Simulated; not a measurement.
**NbAs: valence-band photoemission**

Aim: the valence spectrum of NbAs from He I to hard X-rays, and which orbitals make each feature.

Method: DFT, PBE, plane-wave PAW, default files, scalar-relativistic, in the first sound run; inputs show where later runs differ.

### 1. The structure

The structure is tetragonal, space group I4_1md (No. 109). The conventional cell has a = 3.452 Å, b = 3.452 Å, c = 11.680 Å, α = 90.00°, β = 90.00°, γ = 90.00°. Nearest to Nb lie 6 As at 2.60 to 2.63 Å. Nearest to As lie 6 Nb at 2.60 to 2.63 Å. Farther neighbours are not listed.

### 2. Self-consistent run, DOS and bands

The base run gives the projected DOS, from which the spectra are built. The DOS is taken on a denser mesh than the density.

Input file input.yaml:

```yaml
crystal:
  lattice:
    - [-1.72585, 1.72585, 5.84]
    - [1.72585, -1.72585, 5.84]
    - [1.72585, 1.72585, -5.84]
  atoms:
    - { symbol: Nb, position: [0.5, 0.0, 0.5] }
    - { symbol: Nb, position: [0.75, 0.75, 0.0] }
    - { symbol: As, position: [0.916, 0.416, 0.5] }
    - { symbol: As, position: [0.166, 0.166, 0.0] }
kpoints:
  mp_grid: { grid: [14, 14, 14] }
  band_path:
    path:
      - [[0.0, 0.0, 0.0], [0.0, 0.0, 0.5], [0.25, 0.25, 0.25], [0.0, 0.5, 0.0], [0.0, 0.0, 0.0], [0.5, 0.5, -0.5], [0.271833, 0.728167, -0.271833]]
      - [[-0.271833, 0.271833, 0.271833], [0.0, 0.0, 0.0]]
      - [[0.0, 0.0, 0.5], [-0.043667, 0.043667, 0.5]]
      - [[0.5, 0.5, -0.043667], [0.5, 0.5, -0.5]]
    npoints: 10
scf:
  occupations: { method: fermi_dirac, width: 0.05 }
  n_extra_bands: 12
hamiltonian:
  xc: pbe
  pseudopotentials: { kind: paw }
output:
  forces: true
  stress: true
  dos:
    projected: true
    de: 0.05
    e_range: [-30, 12]
    nscf_kmesh: { grid: [24, 24, 24] }
  fatbands: true
```

Launch:

```
> dft run input.yaml --threads 2 --pin off --max-ram 4096MiB --backend cpu --events-out ev --progress --plain --runs-dir out
```

Numbers of over 12 decimals in the logs are rounded to 6 here.

The log of the run:

```text
basis.fft_grid_basis auto: the FFT boxes are laid along the combinations [[1, 0, 1], [0, 1, 1], [0, 0, 1]] of the cell's own vectors, 3.452, 3.452 and 6.330 Å long. The dense box has 24×24×45 points. Along the cell's own vectors, as sized, it would have 45×45×45, 3.52 times as many. Of the 8 symmetry operations that the crystal satisfies within crystal.symmetry.tolerance (time reversal apart; of a slab, those that ke [...]
scf.n_extra_bands = 12 over 28 filled bands (N_el = 56.0): the run solves 40 bands
Engine: dft, x86_64-unknown-linux-gnu
Pseudopotentials: kind: paw
Pseudopotential: Nb, paw, valence charge 13, recommended cutoff 420 eV (normal), Nb.paw
Pseudopotential: As, paw, valence charge 15, recommended cutoff 420 eV (normal), As.paw
Functional definition: PBE
  parameter kappa = 0.804
  parameter beta = 0.066725
  exchange = pbe_x(kappa = kappa, mu = beta*pi^2/3)
  correlation = pbe_c(beta = beta)
Crystal: 4 atoms, lattice volume = 69.579 Å³
Basis set: ecut = 420 eV, 1371 PW (Γ), FFT grids on a1+a3, a2+a3, a3, exchange–correlation on 48×48×90 points (8 copies of the dense FFT grid, shifted against one another)
Bands: 40, of which v1, the nominal top of the filled ones, is band 28 counted from 1 (27 counted from 0)
Symmetry: 8 space group operations
Space group: I41md (ITA 109), of the structure as read, at distance tolerance 4.1e-5 Å
k-points: 244 of 2744 (time reversal used)
Non-local potential: Nb, projectors of the file, l = 0: 3, l = 1: 2, l = 2: 2, l = 3: 1
Non-local potential: As, projectors of the file, l = 0: 2, l = 1: 2, l = 2: 3, l = 3: 1
PAW form: soft (Blöchl's): semilocal exchange-correlation on the pseudo side does not see the compensation charge
PAW one-centre angular grid: Nb, 590 points (default); XC on 64 Gauss nodes
PAW one-centre angular grid: As, 590 points (default); XC on 64 Gauss nodes
Initial density: superposition of atomic densities (neutral atoms: chi_scale 0, normalization atom), corrected by the library's trained network
Initial wavefunctions: pseudopotential atomic-orbital guess
Functional: x = pbe(κ = 0.804, μ = 0.219515), c = pbe(β = 0.066725)
SCF iter   1: F=—  HF=-18819.586670 eV  |F-HF|=—  |Δ(HF+E_count)|=         —  Δρ=7.11e-3  dr2=2.36e-2  ethr=1.77e-3  ⟨swp⟩=5.7  Hψ=40393  notcnv=0  defer=78
preconditioner: auto → Kerker (q_TF=auto, 2.631 Å⁻¹)  [metal: Δε(μ)=0.012 eV  Ē_g=9.346 eV  σ=0.050 eV  W_gap=0.06  n_scr=24 (ndim 8)  ℏωp=19.9 eV  f_vac=0.000  D(μ)=0.62/eV (n_scr^D=2)]
SCF iter   2: F=—  HF=-18819.586590 eV  |F-HF|=—  |Δ(HF+E_count)|=   7.95e-5  Δρ=4.29e-3  dr2=9.05e-3  ethr=4.21e-5  ⟨swp⟩=1.0  Hψ=11716  notcnv=0  defer=443
SCF iter   3: F=—  HF=-18819.586971 eV  |F-HF|=—  |Δ(HF+E_count)|=   3.80e-4  Δρ=5.62e-4  dr2=1.86e-4  ethr=1.62e-5  ⟨swp⟩=2.2  Hψ=11797  notcnv=0  defer=443
SCF iter   4: F=—  HF=-18819.586853 eV  |F-HF|=—  |Δ(HF+E_count)|=   1.18e-4  Δρ=3.14e-4  dr2=4.83e-5  ethr=3.32e-7  ⟨swp⟩=2.0  Hψ=14848  notcnv=0  defer=443
SCF iter   5: F=—  HF=-18819.586860 eV  |F-HF|=—  |Δ(HF+E_count)|=   7.28e-6  Δρ=6.88e-5  dr2=3.63e-6  ethr=8.63e-8  ⟨swp⟩=1.7  Hψ=11356  notcnv=0  defer=443
SCF iter   6: F=—  HF=-18819.586860 eV  |F-HF|=—  |Δ(HF+E_count)|=   4.25e-7  Δρ=1.57e-5  dr2=1.96e-7  ethr=6.48e-9  ⟨swp⟩=2.0  Hψ=15177  notcnv=0  defer=443
SCF iter   7: F=-18819.586859 eV  HF=-18819.586859 eV  |F-HF|=2.51e-9  |Δ(HF+E_count)|=   9.14e-9  Δρ=3.78e-6  dr2=1.37e-8  ethr=1.79e-10  ⟨swp⟩=8.5  Hψ=38693  notcnv=0
SCF 1 converged in 7 iterations: F = -18819.586859 eV  dr2 = 1.37e-8
  greatest PAW one-centre occupation: 0.999 electrons in one spin orbital (limit 2), on the As atom at site 2 (counted from 0), in its partial waves of l = 2
NSCF: frozen V_eff on 94 k-points
NSCF: frozen V_eff on 1063 k-points
SCF converged after 7 iterations
Free energy (F): -18819.586859 eV
Harris-Foulkes:  -18819.586859 eV  (|F-HF|=2.51e-9)
Internal energy: -18819.581602 eV  (E = F + TS)
E sigma→0 (E₀):  -18819.584231 eV
Entropy (-TS):   -0.005257 eV (-1.314 meV/atom)
Fermi energy:    16.311348 eV
--- Per-component energies (eV) ---
  E_band       = -484.204010
  E_kinetic    = 999.047581
  E_local      = -4331.960784  (includes V_loc(G=0)·N_el)
  E_nonlocal   = -1101.125756
  E_hartree    = 2145.449714
  E_xc         = -512.205435
  E_vxc        = -588.360436  (∫ρ·V_xc dr)
  E_paw        = -9818.535031  (= ΣΔE_a)
  E_vpaw       = 247.296355  (= ΣTr[D̂ρ^β])
  E_aug_tail   = 0.000027  (compensation charges beyond the density's cutoff)
  E_ewald      = -6200.251917
  E_smearing   = -0.005257  (= −TS)
  E_closure    = -0.000000  (closes the sum)
  Σ components = -18819.586859   (vs F -18819.586859, Δ=0.00e0)
--- Forces (eV/Å), atoms counted from 1 ---
  atom   1  Nb     0.00000000    -0.00000000    -0.29536002
  atom   2  Nb    -0.00000000     0.00000000    -0.29536002
  atom   3  As     0.00000000     0.00000000     0.29535190
  atom   4  As    -0.00000000     0.00000000     0.29535190
  max |Σ_I F_I| component: 1.62e-5 eV/Å
--- Stress (GPa, compression-positive) ---
        3.035314      -0.000000      -0.000000
       -0.000000       3.035314       0.000000
       -0.000000      -0.000000       3.744172
  P = ⅓ Tr σ = 3.2716 GPa (32.716 kbar)
--- Band table (eV; the first three rows and the last of 244) ---
  k-point 0: bands = [... 24 lower, 14.2770, 14.6360, 14.9215, 14.9215, 17.0302, 17.6058, 18.7179, 19.3144, ... 8 higher]
  k-point 1: bands = [... 24 lower, 14.1245, 14.4593, 14.9497, 15.1045, 16.8366, 17.3837, 18.6992, 19.0788, ... 8 higher]
  k-point 2: bands = [... 24 lower, 13.7971, 14.6184, 15.2717, 15.4111, 16.5649, 16.8368, 18.6162, 18.8253, ... 8 higher]
  k-point 243: bands = [... 24 lower, 13.7956, 13.7956, 15.7859, 15.7859, 17.3037, 17.3037, 18.2233, 18.2233, ... 8 higher]
```

Wall time 87 s (2 threads of Intel Xeon Platinum 8488C (Sapphire Rapids), shared host); peak memory 1.5 GiB; 2.9 min of CPU time.

In the SCF lines HF is the Harris–Foulkes energy and dr2 the Hartree energy of the density residual, in eV; the loop may stop once dr2 is under the threshold and the program's other checks hold. Hψ counts applications of the Hamiltonian.

Numbers from this step:

| Item | Value |
| --- | --- |
| free energy | -18819.5869 eV |
| energy at zero smearing | -18819.5842 eV |
| smearing term TS | 0.005257 eV |
| Fermi energy | 16.31 eV |
| symmetry operations | 8 |
| pressure | 3.272 GPa |
| zero of energy | Fermi level |
| share of occupied states in no projected shell | 0.0101 of the occupied states in the window |
| DOS at the Fermi level | 0.115 states/eV/cell |

Electronic bands along the path, in eV, zero at the Fermi level; # counts the bands kept:

| point | #7 | #8 | #9 | #10 | #11 | #12 | #13 | #14 |
| --- | --- | --- | --- | --- | --- | --- | --- | --- |
| Γ | -2.03 | -1.67 | -1.39 | -1.39 | 0.72 | 1.30 | 2.41 | 3.01 |
| halfway | -3.12 | -1.87 | -0.78 | -0.58 | 0.15 | 1.02 | 1.70 | 2.84 |
| X | -2.81 | -2.81 | -0.59 | -0.59 | 2.41 | 2.41 | 2.70 | 2.70 |
| halfway | -2.82 | -2.82 | -0.58 | -0.58 | 2.42 | 2.42 | 2.67 | 2.67 |
| P | -2.83 | -2.83 | -0.57 | -0.57 | 2.43 | 2.43 | 2.65 | 2.65 |
| halfway | -2.70 | -2.54 | -0.96 | -0.82 | 1.07 | 2.21 | 2.31 | 2.77 |
| N | -2.20 | -1.88 | -1.41 | -0.06 | 0.05 | 1.16 | 2.13 | 2.29 |
| halfway | -1.78 | -1.72 | -1.61 | -0.58 | 0.25 | 0.97 | 1.44 | 2.35 |
| Γ | -2.03 | -1.67 | -1.39 | -1.39 | 0.72 | 1.30 | 2.41 | 3.01 |
| halfway | -2.29 | -2.00 | -0.94 | -0.94 | 0.80 | 1.21 | 2.41 | 2.41 |
| M | -2.51 | -2.51 | -0.52 | -0.52 | 1.00 | 1.00 | 1.92 | 1.92 |
| halfway | -2.60 | -1.89 | -1.60 | 0.05 | 0.21 | 1.10 | 1.81 | 2.40 |
| S | -2.19 | -2.10 | -1.46 | -0.15 | 0.18 | 1.44 | 2.01 | 2.44 |
| jump to S0 | -2.19 | -2.10 | -1.46 | -0.15 | 0.18 | 1.44 | 2.01 | 2.44 |
| halfway | -1.78 | -1.56 | -1.49 | -0.67 | 0.25 | 0.88 | 1.42 | 2.37 |
| Γ | -2.03 | -1.67 | -1.39 | -1.39 | 0.72 | 1.30 | 2.41 | 3.01 |
| jump to X | -2.81 | -2.81 | -0.59 | -0.59 | 2.41 | 2.41 | 2.70 | 2.70 |
| halfway | -2.80 | -2.80 | -0.60 | -0.60 | 2.38 | 2.38 | 2.70 | 2.70 |
| R | -2.78 | -2.78 | -0.63 | -0.63 | 2.29 | 2.29 | 2.70 | 2.70 |
| jump to G | -2.78 | -2.78 | -0.63 | -0.63 | 2.29 | 2.29 | 2.70 | 2.70 |
| halfway | -2.59 | -2.59 | -1.02 | -1.02 | 1.47 | 1.47 | 2.12 | 2.12 |
| M | -2.51 | -2.51 | -0.52 | -0.52 | 1.00 | 1.00 | 1.92 | 1.92 |

Of the projections kept (Nb s, Nb d, As s, As p, not projected), the largest for each band there; the rest of the weight can lie on other orbitals:

| point | #7 | #8 | #9 | #10 | #11 | #12 | #13 | #14 |
| --- | --- | --- | --- | --- | --- | --- | --- | --- |
| Γ | Nb d 0.92 | Nb d 0.90 | Nb d 0.49 | Nb d 0.49 | Nb d 0.99 | Nb d 0.99 | Nb d 0.65 | As p 0.49 |
| X | As p 0.63 | As p 0.63 | Nb d 0.63 | Nb d 0.63 | Nb d 0.96 | Nb d 0.96 | Nb d 0.84 | Nb d 0.84 |
| P | As p 0.58 | As p 0.58 | Nb d 0.59 | Nb d 0.59 | Nb d 0.96 | Nb d 0.96 | Nb d 0.88 | Nb d 0.88 |
| N | Nb d 0.63 | As p 0.54 | Nb d 0.94 | Nb d 0.57 | Nb d 0.98 | Nb d 0.94 | Nb d 0.82 | Nb d 0.72 |
| Γ | Nb d 0.92 | Nb d 0.90 | Nb d 0.49 | Nb d 0.49 | Nb d 0.99 | Nb d 0.99 | Nb d 0.65 | As p 0.49 |
| M | Nb d 0.94 | Nb d 0.94 | As p 0.94 | As p 0.94 | Nb d 0.99 | Nb d 0.99 | Nb d 0.97 | Nb d 0.97 |

The DOS has structure finer than the step of the table below, so its rows give means over 1 eV, whole bins alone (the curve runs from -14.7 to 6.88 eV). Peaks (eV: height): total -10.8: 6.06, -2.7: 5.22, 2.7: 5.33, 3.5: 4.85; Nb 4d -0.9: 3.35, -0.6: 3.71, 2.3: 3.09, 2.8: 3.70; As 4p -5.2: 2.46, -3.1: 1.79, -2.7: 2.71, 4.5: 1.40; As 4s -10.8: 4.38, 3.5: 0.565; Nb 5s -11.7: 0.261, -5.2: 0.280, 5.1: 0.376, 5.7: 0.318.

* holds the states left over by the projection beside any projected weight of its own. Table of DOS by E, zero at the Fermi level; means over each step; values in states/eV/cell:

| E (eV) | total | Nb 4d | As 4p | As 4s | Nb 5s | Nb 5p* | As 3d |
| --- | --- | --- | --- | --- | --- | --- | --- |
| -14 | 0 | 0 | 0 | 0 | 0 | 0 | 0 |
| -13 | 0.236 | 0.00428 | 0.00414 | 0.119 | 0.106 | 0.00204 | 1.3e-5 |
| -12 | 0.964 | 0.0640 | 0.0372 | 0.596 | 0.248 | 0.0185 | 8.7e-5 |
| -11 | 2.80 | 0.542 | 0.0633 | 2.02 | 0.126 | 0.0468 | 2.5e-4 |
| -10 | 0 | 0 | 0 | 0 | 0 | 0 | 0 |
| -9 | 0 | 0 | 0 | 0 | 0 | 0 | 0 |
| -8 | 0 | 0 | 0 | 0 | 0 | 0 | 0 |
| -7 | 0 | 0 | 0 | 0 | 0 | 0 | 0 |
| -6 | 0.993 | 0.264 | 0.558 | 0.0243 | 0.133 | 0.0137 | 1.3e-4 |
| -5 | 2.51 | 0.865 | 1.39 | 0.0483 | 0.167 | 0.0392 | 3.7e-4 |
| -4 | 2.41 | 0.861 | 1.35 | 0.0557 | 0.0878 | 0.0482 | 5.4e-4 |
| -3 | 3.54 | 1.56 | 1.82 | 0.0305 | 0.0661 | 0.0631 | 9.5e-4 |
| -2 | 2.63 | 1.47 | 1.06 | 0.0127 | 0.0365 | 0.0452 | 0.00103 |
| -1 | 3.38 | 2.74 | 0.406 | 0.0240 | 0.0999 | 0.111 | 0.00179 |
| 0 | 1.18 | 1.00 | 0.136 | 0.00734 | 0.00928 | 0.0275 | 0.00103 |
| 1 | 2.46 | 2.13 | 0.219 | 0.0268 | 0.0215 | 0.0567 | 0.00181 |
| 2 | 3.33 | 2.64 | 0.402 | 0.135 | 0.0610 | 0.0894 | 0.00114 |
| 3 | 3.92 | 2.51 | 0.793 | 0.354 | 0.110 | 0.154 | 8.7e-4 |
| 4 | 2.88 | 1.44 | 0.952 | 0.194 | 0.130 | 0.167 | 5.7e-4 |
| 5 | 1.75 | 0.701 | 0.722 | 0.0314 | 0.154 | 0.145 | 3.2e-4 |
| 6 | 1.56 | 0.437 | 0.537 | 0.0381 | 0.289 | 0.260 | 2.6e-4 |

Sums over each group's atoms; a table of it gives point samples, which can step over narrow peaks. Table of DOS of the group by E, zero at the Fermi level; values in states/eV:

| E (eV) | Nb1: Nb 4d | As3: As 4p | As3: As 4s | Nb1: Nb 5s | As3: As 3d |
| --- | --- | --- | --- | --- | --- |
| -14 | 0 | 0 | 0 | 0 | 0 |
| -13 | 0.00319 | 0.00257 | 0.118 | 0.119 | 1.1e-5 |
| -12 | 0.0519 | 0.0356 | 0.548 | 0.255 | 8.1e-5 |
| -11 | 0.886 | 0.0869 | 3.02 | 0.126 | 3.7e-4 |
| -10 | 0 | 0 | 0 | 0 | 0 |
| -9 | 0 | 0 | 0 | 0 | 0 |
| -8 | 0 | 0 | 0 | 0 | 0 |
| -7 | 0 | 0 | 0 | 0 | 0 |
| -6 | 0.271 | 0.649 | 0.0315 | 0.177 | 1.3e-4 |
| -5 | 1.04 | 1.59 | 0.0510 | 0.176 | 4.2e-4 |
| -4 | 0.912 | 1.45 | 0.0562 | 0.104 | 5.8e-4 |
| -3 | 1.51 | 1.74 | 0.0270 | 0.0612 | 8.1e-4 |
| -2 | 1.52 | 0.995 | 0.00900 | 0.0361 | 0.00105 |
| -1 | 2.79 | 0.346 | 0.0244 | 0.134 | 0.00178 |
| 0 | 0.355 | 0.0439 | 0.00170 | 0.00174 | 4.2e-4 |
| 1 | 2.24 | 0.203 | 0.0234 | 0.0199 | 0.00193 |
| 2 | 2.67 | 0.436 | 0.126 | 0.0541 | 0.00109 |
| 3 | 2.07 | 0.694 | 0.291 | 0.0768 | 7.1e-4 |
| 4 | 1.19 | 0.800 | 0.156 | 0.144 | 5.0e-4 |
| 5 | 0.650 | 0.657 | 0.0270 | 0.173 | 3.0e-4 |
| 6 | 0.488 | 0.598 | 0.0320 | 0.231 | 2.3e-4 |

This run's widths, added to any smearing of the DOS itself: Gaussian 0.3 eV, Lorentzian 0.2 eV. The intensity by binding energy, zero at the Fermi level; values in % of the maximum within 13 eV:

| binding energy (eV) | 21.2 eV | 40.8 eV | 1486.7 eV | 2150 eV | 9251.7 eV |
| --- | --- | --- | --- | --- | --- |
| -1 | 1.70 | 1.60 | 1.19 | 0.860 | 0.203 |
| 0 | 14.0 | 13.8 | 9.09 | 6.33 | 1.16 |
| 1 | 92.7 | 92.6 | 59.5 | 41.2 | 7.67 |
| 2 | 66.4 | 57.5 | 49.2 | 36.4 | 8.30 |
| 3 | 74.6 | 58.4 | 61.1 | 46.9 | 12.6 |
| 4 | 50.0 | 36.6 | 44.7 | 35.5 | 11.4 |
| 5 | 51.9 | 37.9 | 46.8 | 37.2 | 12.3 |
| 6 | 18.9 | 12.8 | 19.0 | 15.7 | 6.35 |
| 7 | 1.44 | 1.10 | 1.48 | 1.23 | 0.561 |
| 8 | 0.697 | 0.597 | 0.913 | 0.798 | 0.507 |
| 9 | 0.530 | 0.550 | 1.12 | 1.06 | 0.887 |
| 10 | 0.948 | 1.29 | 3.53 | 3.48 | 3.38 |
| 11 | 21.1 | 32.1 | 97.7 | 97.8 | 98.1 |
| 12 | - | 5.12 | 24.8 | 25.5 | 26.9 |
| 13 | - | 1.08 | 6.16 | 6.42 | 6.95 |
| 14 | - | 0.231 | 0.710 | 0.706 | 0.691 |

Maxima picked by a test of local sharpness, so broad peaks and shoulders can be missing; peaks within 0.45 eV of a curve's cut are left out. Valence peaks, by row:

| photon energy (eV) | binding energy (eV) | height (% of the maximum within 13 eV) | main shell | its share (%) |
| --- | --- | --- | --- | --- |
| 21.2 | 5.2 | 60.17 | Nb 4d | 59.33 |
| 21.2 | 2.65 | 89.27 | Nb 4d | 68.35 |
| 21.2 | 0.8 | 100 | Nb 4d | 93.93 |
| 40.8 | 10.9 | 33.76 | Nb 4d | 74.03 |
| 40.8 | 5.2 | 43.6 | Nb 4d | 85.71 |
| 40.8 | 2.55 | 71.06 | Nb 4d | 90.69 |
| 40.8 | 2.4 | 70.94 | Nb 4d | 91.46 |
| 40.8 | 0.8 | 100 | Nb 4d | 98.32 |
| 1487 | 10.95 | 100 | As 4s | 84.08 |
| 1487 | 5.2 | 54.37 | As 4p | 55.48 |
| 1487 | 2.65 | 71.8 | Nb 4d | 49.28 |
| 1487 | 0.8 | 64 | Nb 4d | 85.1 |
| 2150 | 10.95 | 100 | As 4s | 88.91 |
| 2150 | 5.2 | 43.29 | As 4p | 60.1 |
| 2150 | 2.65 | 54.83 | As 4p | 54.86 |
| 2150 | 0.8 | 44.24 | Nb 4d | 80.61 |
| 9252 | 10.95 | 100 | As 4s | 97.49 |
| 9252 | 5.2 | 14.27 | As 4p | 60.15 |
| 9252 | 2.7 | 14.07 | As 4p | 70.95 |
| 9252 | 0.8 | 8.152 | Nb 4d | 45.32 |

Shapes are the site's partial DOS without matrix elements, which overweights lines from ligand s bands. The intensity by emission energy less the core level's binding energy, zero at the Fermi level; read off at these points; values in % of the unpolarised maximum:

| emission energy less the core level's binding energy (eV) | Nb L-beta2 | As K-beta valence | As K-beta valence, E along x | As K-beta valence, E along y | As K-beta valence, E along z | As L3-N1 |
| --- | --- | --- | --- | --- | --- | --- |
| -14.0 | 2.55 | 2.52 | 2.50 | 2.50 | 2.55 | 5.61 |
| -13.0 | 4.44 | 3.57 | 3.51 | 3.51 | 3.71 | 17.9 |
| -12.0 | 9.66 | 5.27 | 5.11 | 5.11 | 5.60 | 52.4 |
| -11.0 | 16.7 | 6.46 | 6.29 | 6.29 | 6.79 | 98.7 |
| -10.0 | 10.0 | 6.87 | 6.87 | 6.87 | 6.87 | 25.6 |
| -9.0 | 6.85 | 8.94 | 9.08 | 9.08 | 8.66 | 7.28 |
| -8.0 | 7.98 | 14.0 | 14.3 | 14.3 | 13.4 | 3.52 |
| -7.0 | 13.2 | 26.3 | 27.0 | 27.0 | 25.1 | 2.41 |
| -6.0 | 28.6 | 54.0 | 55.5 | 55.5 | 51.1 | 3.14 |
| -5.0 | 47.8 | 81.3 | 84.9 | 84.9 | 74.1 | 4.11 |
| -4.0 | 62.2 | 94.3 | 97.5 | 97.5 | 88.1 | 4.21 |
| -3.4 | 75.5 | 99.5 | 99.9 | 99.9 | 98.9 | 3.65 |
| -3.2 | 80.1 | 100.0 | 99.3 | 99.3 | 101 | 3.30 |
| -3.0 | 84.3 | 99.4 | 97.7 | 97.7 | 103 | 2.95 |
| -2.0 | 94.9 | 77.1 | 74.1 | 74.1 | 83.2 | 1.80 |
| -1.2 | 99.9 | 51.1 | 51.0 | 51.0 | 51.3 | 1.73 |
| -1.0 | 99.0 | 45.8 | 46.3 | 46.3 | 44.9 | 1.75 |
| 0.0 | 55.9 | 25.1 | 25.8 | 25.8 | 23.8 | 0.891 |
| 1.0 | 21.6 | 13.4 | 13.6 | 13.6 | 13.0 | 0.423 |

Window up to 6.9 eV. Shell moments, by row:

| element | shell | occupied states an atom | centre of occupied part (eV) | rms width of occupied part (eV) | centre up to the window's top (eV) | rms width up to the window's top (eV) |
| --- | --- | --- | --- | --- | --- | --- |
| Nb | 5s | 0.5387 | -7.525 | 4.216 | -1.173 | 7.121 |
| Nb | 5p* | 0.2016 | -4.024 | 3.612 | 2.652 | 4.536 |
| Nb | 4d | 4.403 | -3.008 | 2.67 | 0.05218 | 3.503 |
| As | 4s | 1.467 | -10.78 | 1.998 | -7.658 | 6.174 |
| As | 4p | 3.386 | -3.687 | 1.694 | -0.9193 | 4.02 |

Recipe: projected DOS times atomic cross section and asymmetry factor (linear light, 30° from the polarisation), occupied states only, Fermi edge at 77 K, a Lorentzian width of 0.2 eV growing by 0 eV per eV of binding energy, and a resolution of 0.3 eV. Curves are cut 10 eV under the photon energy, above any shell that the free atom's threshold puts out of reach, or at the lower edge of the window: 11.2 eV at 21.2 eV, 14.8 eV at 40.8 eV, 14.8 eV at 1486.7 eV, 14.8 eV at 2150 eV and 14.8 eV at 9251.7 eV. A star in tables and legends marks shells that hold the states left over by the projection (1.0 % of the filled ones), a stand-in for orbitals that the files don't project on. Matrix elements of the solid and inelastic losses aren't modelled, nor non-dipole terms, which matter above 3 keV.

Share of each shell in the spectrum's area (%), by photon energy:

| shell | 21.2 eV | 40.8 eV | 1486.7 eV | 2150 eV | 9251.7 eV |
| --- | --- | --- | --- | --- | --- |
| Nb 5s | 0.0 | 0.4 | 2.0 | 2.7 | 6.4 |
| Nb 4d | 75.0 | 89.8 | 42.4 | 33.5 | 6.6 |
| As 4s | 0.0 | 3.0 | 25.4 | 32.4 | 67.4 |
| As 4p | 24.9 | 6.7 | 29.8 | 31.0 | 19.4 |

At this lattice the functional leaves a pressure of 3.3 GPa, which widens the bands against the functional's own equilibrium. At the Fermi level the DOS is 0.12 states/eV a cell, a small value.

(Continued in part 2 of 4.)

[Logs are printed without paths, hosts, clocks, repeated set-up lines and the standing remarks that a program may print on its own settings, such as how far it seeks lower states.]

[Hosts, paths, dates, database ids (printed as entryN), source tags and the programs' standing remarks are cut or masked in the printed files.]

[Maps of the electrostatic potential energy from the program leave out the sawtooth potential of an applied field or a dipole correction, so their vacuum need not be flat; work functions include it.]

[Peak lists hold at most the 14 tallest peaks of each spectrum; further lines can be left out.]
